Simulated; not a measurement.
# Tl2PtC2 (built on the sites of a database entry of Na2PdC2): phonon inputs changed

Wanted: the effect of changed and faulty phonon settings on Tl2PtC2 (built on the sites of a database entry of Na2PdC2).

Method: DFT PBEsol, scalar-relativistic, plane waves, PAW.

The structure was built from a prototype and need not be the compound's stable phase.

## (1) Starting point

It takes space group P-3m1 (No. 164, trigonal). The conventional cell has a = 4.907 Å, b = 4.907 Å, c = 5.210 Å, α = 90.00°, β = 90.00°, γ = 120.00°. Tl has 3 C at 2.98 Å and 3 Pt at 3.02 Å nearest. Nearest to Pt lie 2 C at 1.97 Å and 6 Tl at 3.02 Å. Nearest to C lie 1 C at 1.27 Å and 1 Pt at 1.97 Å. Farther neighbours are not listed.

## (2) Linear response at the zone centre

The cell comes from relaxations at this level that are not shown. The zone centre comes first: it holds the modes that light can see, as far as symmetry allows. No field response is asked, since the mesh shows no gap.

input.yaml reads:

```yaml
crystal:
  lattice:
    - [4.9068469888, -3.3938e-06, 0.0]
    - [-2.4534205553, 4.2494558416, 0.0]
    - [0.0, 0.0, 5.2095241648]
  atoms:
    - { symbol: Tl, position: [0.3333333333, 0.6666666667, 0.7966088505] }
    - { symbol: Tl, position: [0.6666666667, 0.3333333333, 0.2033911495] }
    - { symbol: Pt, position: [0.0, 0.0, 0.0] }
    - { symbol: C, position: [0.0, 0.0, 0.6218403294] }
    - { symbol: C, position: [0.0, 0.0, 0.3781596706] }
kpoints:
  mp_grid: { grid: [10, 10, 6] }
hamiltonian:
  xc: pbesol
scf:
  occupations: { method: methfessel_paxton, width: 0.15 }
output:
  eigenvalues: true
phonons:
  method: dfpt
```

Started as:

```console
dft run input.yaml --threads 8 --pin off --max-ram 14336MiB --backend cpu --events-out ev --progress --plain --runs-dir out
```

Numbers of over 12 decimals in the logs are rounded to 6 here.

The program printed:

```text
Engine: dft, aarch64-unknown-linux-gnu
Pseudopotentials: kind: paw
Pseudopotential: Tl, paw, valence charge 13, recommended cutoff 420 eV (normal), Tl.paw
Pseudopotential: Pt, paw, valence charge 18, recommended cutoff 420 eV (normal), Pt.paw
Pseudopotential: C, paw, valence charge 4, recommended cutoff 420 eV (normal), C.paw
Functional definition: PBEsol
  exchange = pbesol_x
  correlation = pbesol_c
Crystal: 5 atoms, lattice volume = 108.626 Å³
Basis set: ecut = 420 eV, 2123 PW (Γ), exchange–correlation on 72×72×72 points (8 copies of the dense FFT grid, shifted against one another)
Bands: 32, of which v1, the nominal top of the filled ones, is band 26 counted from 1 (25 counted from 0)
Symmetry: 12 space group operations
k-points: 172 of 600 (irreducible under 2 space group operations, time reversal used)
Non-local potential: Tl, projectors of the file, l = 0: 2, l = 1: 2, l = 2: 2, l = 3: 1
Non-local potential: Pt, projectors of the file, l = 0: 3, l = 1: 2, l = 2: 2, l = 3: 1
Non-local potential: C, projectors of the file, l = 0: 2, l = 1: 2, l = 2: 1
PAW form: soft (Blöchl's): semilocal exchange-correlation on the pseudo side does not see the compensation charge
PAW frozen core: Tl, regenerated for the run's functional, and the local potential with it (the file was generated under x = pbe(κ = 0.804, μ = 0.219515), c = pbe(β = 0.066725))
PAW frozen core: Pt, regenerated for the run's functional, and the local potential with it (the file was generated under x = pbe(κ = 0.804, μ = 0.219515), c = pbe(β = 0.066725))
PAW frozen core: C, regenerated for the run's functional, and the local potential with it (the file was generated under x = pbe(κ = 0.804, μ = 0.219515), c = pbe(β = 0.066725))
PAW one-centre angular grid: Tl, 590 points (default); XC on 64 Gauss nodes
PAW one-centre angular grid: Pt, 590 points (default); XC on 64 Gauss nodes
PAW one-centre angular grid: C, 110 points (default); XC on 64 Gauss nodes
Initial density: superposition of atomic densities (neutral atoms: chi_scale 0, normalization atom), corrected by the library's trained network
Initial wavefunctions: pseudopotential atomic-orbital guess
Functional: x = pbesol(κ = 0.804, μ = 0.123457), c = pbesol(β = 0.046)
SCF iter   1: F=—  HF=-35466.010154 eV  |F-HF|=—  |Δ(HF+E_count)|=         —  Δρ=4.18e-3  dr2=1.72e-2  ethr=1.77e-3  ⟨swp⟩=5.7  Hψ=21721  notcnv=0
preconditioner: auto → Resta (q_TF=auto, 2.413 Å⁻¹)  ε∞=5.6  [insulator: Δε(μ)=0.154 eV  Ē_g=11.014 eV  σ=0.150 eV  W_gap=0.57  n_scr=22 (ndim 8)  ℏωp=23.6 eV  f_vac=0.065  D(μ)=0.20/eV (n_scr^D=0)  ε∞_Penn≈5.6]
SCF iter   2: F=—  HF=-35466.008955 eV  |F-HF|=—  |Δ(HF+E_count)|=   1.20e-3  S|Δr|=    0.00e0  Δρ=1.89e-3  dr2=2.92e-3  ethr=3.31e-5  ⟨swp⟩=2.1  Hψ=9822  notcnv=0
SCF iter   3: F=—  HF=-35466.009281 eV  |F-HF|=—  |Δ(HF+E_count)|=   3.26e-4  S|Δr|=    0.00e0  Δρ=6.70e-4  dr2=9.44e-4  ethr=5.62e-6  ⟨swp⟩=3.0  Hψ=9865  notcnv=0
SCF iter   4: F=—  HF=-35466.009410 eV  |F-HF|=—  |Δ(HF+E_count)|=   1.29e-4  S|Δr|=    0.00e0  Δρ=3.49e-4  dr2=2.00e-4  ethr=1.82e-6  ⟨swp⟩=2.0  Hψ=7189  notcnv=0
SCF iter   5: F=—  HF=-35466.009504 eV  |F-HF|=—  |Δ(HF+E_count)|=   9.33e-5  S|Δr|=    0.00e0  Δρ=1.03e-4  dr2=2.04e-5  ethr=3.86e-7  ⟨swp⟩=2.0  Hψ=7131  notcnv=0
SCF iter   6: F=—  HF=-35466.009533 eV  |F-HF|=—  |Δ(HF+E_count)|=   2.96e-5  S|Δr|=    0.00e0  Δρ=2.85e-5  dr2=1.48e-6  ethr=3.92e-8  ⟨swp⟩=2.0  Hψ=7612  notcnv=0
SCF iter   7: F=—  HF=-35466.009535 eV  |F-HF|=—  |Δ(HF+E_count)|=   2.39e-6  S|Δr|=    0.00e0  Δρ=9.23e-6  dr2=9.54e-8  ethr=2.84e-9  ⟨swp⟩=2.0  Hψ=8935  notcnv=0
SCF iter   8: F=—  HF=-35466.009536 eV  |F-HF|=—  |Δ(HF+E_count)|=   1.05e-7  S|Δr|=    0.00e0  Δρ=1.81e-6  dr2=3.86e-9  ethr=1.84e-10  ⟨swp⟩=2.0  Hψ=8941  notcnv=0
SCF iter   9: F=—  HF=-35466.009536 eV  |F-HF|=—  |Δ(HF+E_count)|=   6.24e-9  S|Δr|=    0.00e0  Δρ=4.31e-7  dr2=2.06e-10  ethr=7.42e-12  ⟨swp⟩=2.0  Hψ=8902  notcnv=0
SCF iter  10: F=-35466.009536 eV  HF=-35466.009536 eV  |F-HF|=7.28e-12  |Δ(HF+E_count)|=  3.35e-10  S|Δr|=    0.00e0  Δρ=7.25e-8  dr2=6.49e-12  ethr=1.00e-12  ⟨swp⟩=8.6  Hψ=31929  notcnv=0
SCF 1 converged in 10 iterations: F = -35466.009536 eV  dr2 = 6.49e-12
  greatest PAW one-centre occupation: 1.000 electrons in one spin orbital (limit 2), on the Pt atom at site 2 (counted from 0), in its partial waves of l = 0
DFPT response loops at Γ: preconditioner auto → Kerker (q_TF=auto, 2.413 Å⁻¹) (partly filled bands, converged f_vac=0.071); β = 1.00, the filter's whole step (`scf.mixing.beta` (0.50) is not read by the response loops under this deck's `scf.mixing.preconditioner`; to damp them name `kerker` or `kerker_dos`, under which they read `scf.mixing.beta`, and type it under 1.00, their step now; both keys bind the ground state too); Broyden in place of MSR1
SCF converged after 10 iterations
Stability not checked: this state was not tested for a lower state beside it, because cold or Methfessel-Paxton smearing, or corrected tetrahedra, fill the levels in a way that the test cannot read (fill_not_monotonic; see scf.lower_state_search)
Free energy (F): -35466.009536 eV
Harris-Foulkes:  -35466.009536 eV  (|F-HF|=7.28e-12)
Internal energy: -35466.010437 eV  (E = F + TS)
E sigma→0 (E₀):  -35466.009761 eV
Entropy (-TS):   0.000902 eV (0.180 meV/atom)
Fermi energy:    8.917419 eV
Step filling:    the computed levels leave a gap of 0.0027 eV = 0.0 smearing widths at the electron count; against every level under it full and every level over it empty, smearing changes F+E_penalty+E_count by -0.341 meV and its σ→0 estimate by -0.566 meV
--- Per-component energies (eV) ---
  E_band       = -390.579752
  E_kinetic    = 1478.142750
  E_local      = -5161.838534  (includes V_loc(G=0)·N_el)
  E_nonlocal   = 897.287707
  E_hartree    = 1974.071799
  E_xc         = -811.167953
  E_vxc        = -702.199009  (∫ρ·V_xc dr)
  E_paw        = -29540.480550  (= ΣΔE_a)
  E_vpaw       = -850.116580  (= ΣTr[D̂ρ^β])
  E_aug_tail   = 0.000282  (compensation charges beyond the density's cutoff)
  E_ewald      = -4302.431651
  E_core_change = 0.405712  (= ΣΔE_core)
  E_smearing   = 0.000902  (= −TS)
  E_closure    = 0.000000  (closes the sum)
  Σ components = -35466.009536   (vs F -35466.009536, Δ=0.00e0)
--- Band table (eV; the first three rows and the last of 172) ---
  k-point 0: bands = [... 22 lower, 5.9323, 5.9323, 6.2152, 8.2675, 11.5861, 12.0655, 12.0655, 13.0281, ... 2 higher]
  k-point 1: bands = [... 22 lower, 6.1671, 6.4737, 6.4737, 8.5947, 11.3908, 11.7896, 11.7896, 12.8310, ... 2 higher]
  k-point 2: bands = [... 22 lower, 6.4734, 7.5097, 7.5097, 9.1803, 10.8630, 10.8630, 11.1155, 12.8118, ... 2 higher]
  k-point 171: bands = [... 22 lower, 6.2828, 6.3515, 7.2973, 7.7195, 9.9958, 10.3576, 13.0430, 13.1212, ... 2 higher]
--- Phonons (Γ-DFPT): 6 representative perturbations + reference, on 172 of 600 k-points (Σ response iterations 20) ---
  k mesh reduced under 2 symmetry operations, with k and −k counted as one. Each operation leaves every solved perturbation unchanged. A smaller set is not used because it would not reduce the number of displacements times k-points to solve
  ASR residual: 4.704e-5 → 0.000e0 eV/Å²; symmetrization residual: 2.528e-4 eV/Å²
  ASR residual per site (eV/Å²): 3.42e-5 3.42e-5 4.70e-5 1.75e-5 1.75e-5
  Γ frequencies (cm⁻¹): 0.00 0.00 0.00 11.46 46.14 66.34 66.34 86.45 86.45 244.01 244.01 385.94 385.94 575.39 1816.54
  non-analytic LO–TO correction: not included (Born effective charges unavailable; polar crystals: no LO–TO splitting at Γ)
```

Run time: 50 s. Hardware: 8 threads of Arm Neoverse V2, shared host; peak memory 2.1 GiB.

This step gave:

* volume per atom: 21.73 Å³
* gap on the k-mesh: 0 eV
* sum-rule residual before enforcement: 4.70e-5 eV/Å²
* point group: -3m
* highest optical mode at the zone centre (no LO-TO term): 1817 cm⁻¹
* lowest optical zone-centre mode: 11.46 cm⁻¹

Patterns of degenerate modes are one choice out of their space. Modes at Γ, with each element's share of the kinetic energy:

```csv
mode,frequency (cm⁻¹),symmetry,Tl %,Pt %,C %
1,0.0,acoustic,65,31,4
2,0.0,acoustic,65,31,4
3,0.0,acoustic,65,31,4
4,11.5,A2u,35,58,7
5,46.1,A1g,100,0,0
6,66.3,Eg,100,0,0
7,66.3,Eg,100,0,0
8,86.5,Eu,35,62,3
9,86.5,Eu,35,62,3
10,244.0,Eu,0,7,93
11,244.0,Eu,0,7,93
12,385.9,Eg,0,0,100
13,385.9,Eg,0,0,100
14,575.4,A2u,0,11,89
15,1816.5,A1g,0,0,100
```

Displacements in mode 5 (46.1 cm⁻¹), the largest set to 1:
```
Tl1  0.00  0.00  1.00
Tl2  0.00  0.00 -1.00
Pt3  0.00  0.00  0.00
C4   0.00  0.00 -0.01
C5   0.00  0.00  0.01
```

Displacements in mode 8 (86.5 cm⁻¹), the largest set to 1:
```
Tl1 -0.52  0.00  0.00
Tl2 -0.52  0.00  0.00
Pt3  1.00  0.00  0.00
C4   0.68  0.00  0.00
C5   0.68  0.00  0.00
```

Before it was imposed, the acoustic sum rule was missed by 4.7e-5 eV/Å². Small misses are needed for a sound result but don't prove that mesh and cutoff are converged. The lowest optical mode is real, 11.5 cm⁻¹.

## (3) The dispersion

Stability and thermal properties need the whole zone. Linear response on a 2×2×2 q mesh gives force constants as far as a supercell of that size would.

input.yaml, as its differences from that of step 2:

```diff
@@ -21 +21,9 @@
   method: dfpt
+  qmesh: [2, 2, 2]
+  temperatures: { t_max: 1000, t_step: 50 }
+  qpath:
+    path:
+      - [[0.0, 0.0, 0.0], [0.5, 0.0, 0.0], [0.33333333, 0.33333333, 0.0], [0.0, 0.0, 0.0], [0.0, 0.0, 0.5], [0.5, 0.0, 0.5], [0.33333333, 0.33333333, 0.5], [0.0, 0.0, 0.5]]
+      - [[0.5, 0.0, 0.5], [0.5, 0.0, 0.0]]
+      - [[0.33333333, 0.33333333, 0.5], [0.33333333, 0.33333333, 0.0]]
+    npoints: 10
```

The program printed:

```text
Warning: phonons: the dynamical matrix that this run interpolates holds no multipole term above the dipole-dipole one, and a site of this crystal is no centre of inversion, so its interpolated transverse optical and acoustic branches and sound speeds can stay off near Gamma, and the density of states and the thermodynamics with them. What a run solves at a wave vector of phonons.qpoints, Gamma apart, where the deck admits one, is free of this, and under fd what a larger phonons.supercell samples
[...]
Crystal: 5 atoms, lattice volume = 108.626 Å³
Basis set: ecut = 420 eV, 2123 PW (Γ), exchange–correlation on 72×72×72 points (8 copies of the dense FFT grid, shifted against one another)
Bands: 32, of which v1, the nominal top of the filled ones, is band 26 counted from 1 (25 counted from 0)
Symmetry: 12 space group operations
k-points: 72 of 600
[...]
SCF iter   1: F=—  HF=-35466.010153 eV  |F-HF|=—  |Δ(HF+E_count)|=         —  Δρ=4.17e-3  dr2=1.72e-2  ethr=1.77e-3  ⟨swp⟩=5.7  Hψ=9111  notcnv=0
[...]
SCF iter  10: F=-35466.009536 eV  HF=-35466.009536 eV  |F-HF|=1.46e-11  |Δ(HF+E_count)|=  3.71e-10  S|Δr|=    0.00e0  Δρ=7.22e-8  dr2=6.47e-12  ethr=1.00e-12  ⟨swp⟩=8.5  Hψ=13352  notcnv=0
SCF 1 converged in 10 iterations: F = -35466.009536 eV  dr2 = 6.47e-12
[...]
iter 1 solved again at ethr=5.45e-8 eV; its pass at ethr=3.10e-3 eV (dr2=2.84e-5 eV) is discarded
SCF iter   1: F=—  HF=-35466.009536 eV  |F-HF|=—  |Δ(HF+E_count)|=         —  Δρ=4.95e-7  dr2=1.36e-10  ethr=5.45e-8  ⟨swp⟩=4.0  Hψ=15742  notcnv=0
eigensolver tolerance schedule: the retry pair's looser diagonalisation over-reported the residual by 209165.29 of it (diagonalisation noise at an unbounded share of the residual, at the tolerance the schedule requests for it); recorded, not acted on — ethr = c·dr2/N_el stays at c = 1.0e-1
[...]
SCF iter   2: F=—  HF=-35466.009536 eV  |F-HF|=—  |Δ(HF+E_count)|=   6.93e-7  S|Δr|=    0.00e0  Δρ=2.65e-7  dr2=5.11e-11  ethr=1.00e-12  ⟨swp⟩=4.0  Hψ=7063  notcnv=0
[...]
SCF iter   4: F=-35466.009536 eV  HF=-35466.009536 eV  |F-HF|=1.46e-11  |Δ(HF+E_count)|=    0.00e0  S|Δr|=    0.00e0  Δρ=8.34e-8  dr2=4.48e-12  ethr=1.00e-12  ⟨swp⟩=2.8  Hψ=5238  notcnv=0
SCF 2 converged in 4 iterations: F = -35466.009536 eV  dr2 = 4.48e-12
phonons: the bands overlap, so this run is a metal and interpolates without the dipole-dipole term. If the crystal is really an insulator or semiconductor, its LO-TO splitting is missing
NSCF: frozen V_eff on 72 k-points
[...]
DFPT response loops at q = (0, 0, 0) (fractional): preconditioner auto → Kerker (q_TF=auto, 2.413 Å⁻¹) (partly filled bands, converged f_vac=0.071); β = 1.00, the filter's whole step (`scf.mixing.beta` (0.50) is not read by the response loops under this deck's `scf.mixing.preconditioner`; to damp them name `kerker` or `kerker_dos`, under which they read `scf.mixing.beta`, and type it under 1.00, their step now; both keys bind the ground state too); Broyden in place of MSR1
[...]
SCF converged after 10 iterations
[...]
Free energy (F): -35466.009536 eV
[...]
Internal energy: -35466.010437 eV  (E = F + TS)
E sigma→0 (E₀):  -35466.009761 eV
Entropy (-TS):   0.000902 eV (0.180 meV/atom)
Fermi energy:    8.917419 eV
[...]
--- Band table (eV; the first three rows and the last of 72) ---
  k-point 0: bands = [... 22 lower, 5.9323, 5.9323, 6.2152, 8.2675, 11.5861, 12.0655, 12.0655, 13.0281, ... 2 higher]
  k-point 1: bands = [... 22 lower, 6.1671, 6.4737, 6.4737, 8.5947, 11.3908, 11.7896, 11.7896, 12.8310, ... 2 higher]
  k-point 2: bands = [... 22 lower, 6.4734, 7.5097, 7.5097, 9.1803, 10.8630, 10.8630, 11.1155, 12.8118, ... 2 higher]
  k-point 71: bands = [... 22 lower, 6.5423, 6.7729, 7.7469, 7.8402, 9.6077, 9.7447, 12.5368, 12.5547, ... 2 higher]
--- Phonons (Γ-DFPT): 6 representative perturbations + reference (Σ response iterations 20) ---
  ASR residual: 4.149e-5 → 0.000e0 eV/Å²; symmetrization residual: 4.882e-6 eV/Å²
  ASR residual per site (eV/Å²): 3.46e-5 3.46e-5 4.15e-5 1.12e-5 1.12e-5
[...]
--- Phonons (arbitrary-q DFPT): 4 irreducible q on the 2×2×2 mesh ---
  q = [0.0000, 0.0000, 0.0000] (star 1, of the zone-centre solve; hermiticity 1.02e-7, symmetrization 3.07e-8): -0.00 -0.00 0.00 11.46 46.14 66.34 66.34 86.45 86.45 244.01 244.01 385.94 385.94 575.39 1816.54
  q = [0.0000, 0.0000, -0.5000] (star 1, 6 solved perturbations in 1128 linear systems a pass and spin channel, the states on 304 of 600 k-point pairs; hermiticity 1.57e-5, symmetrization 7.65e-6): 18.06 18.06 20.11 42.59 55.31 55.31 86.29 86.29 147.30 147.30 187.90 463.42 463.42 681.88 1809.30
[...]
sum rule: each row above includes the acoustic sum rule's correction from the zone centre's row sums; it moved no ω² by more than (0.50 cm⁻¹)²
  mesh force constants: q→R imaginary residual 1.92e-18; ASR residual 4.149e-5 → 0.000e0 eV/Å²; symmetrization residual 2.132e-14 eV/Å²
  interpolated dispersion: 93 rows × 15 modes
  density of states and harmonic sums: on the 16×16×12 q-mesh, interpolated from the force constants of a 2×2×2 supercell (no non-analytic term)
  largest difference from the sums on the solved wave vectors: F 7.54e-2 eV, S 7.67e-5 and C_V 1.83e-5 eV/K
  zero-point energy: 0.258041 eV/cell   skipped modes (ω ≤ 0): 226, of them read as no rigid motion or as one in doubt: 223 (7.633e-1 modes/cell left out, lowest -19.32 cm⁻¹)   left out of the sums: 5.10e-2 of the cell's modes: C_V's classical limit lies that fraction below 3 k_B per atom; for a crystal, a wire or a layer, F and S can be off by more, and a phonons.interpolated_qmesh denser along its periods is the remedy for the sampling
```

Wall time 5 min (8 threads); peak memory 2.6 GiB; 38 min of CPU time.

Numbers from this step:

* sum-rule residual before enforcement: 4.15e-5 eV/Å²
* lowest frequency on the path: -19.45 cm⁻¹
* highest frequency on the path or at a solved wavevector: 1817 cm⁻¹
* lowest mode on the q mesh (acoustic modes at Γ apart): -16.84 cm⁻¹

Frequencies (cm⁻¹) solved at each irreducible wavevector; negative means imaginary. Frequencies by wavevector, by row:

```csv
q in reciprocal lattice units,star,mode 1,mode 2,mode 3,mode 4,mode 13,mode 14,mode 15
0 0 0,1,0,0,0,11.5,385.9,575.4,1816
0 0 -0.5,1,18.1,18.1,20.1,42.6,463.4,681.9,1809
0 -0.5 0,3,-16.8,11.9,16.7,20.9,386.2,572.9,1811
0 -0.5 -0.5,3,8.1,19.8,32.6,40.4,466,681.1,1806
```

Symmetry leaves 4 wavevectors to solve. The lowest mode among them, the acoustic zeros apart, lies at q = (0, -0.5, 0) and is imaginary, 16.8i cm⁻¹, so the energy falls along it.

(Continued in part 2 of 2.)

[Logs are printed without paths, hosts, clocks, repeated set-up lines and the standing remarks that a program may print on its own settings, such as how far it seeks lower states.]

[Hosts, paths, dates, database ids (printed as entryN), source tags and the programs' standing remarks are cut or masked in the printed files.]
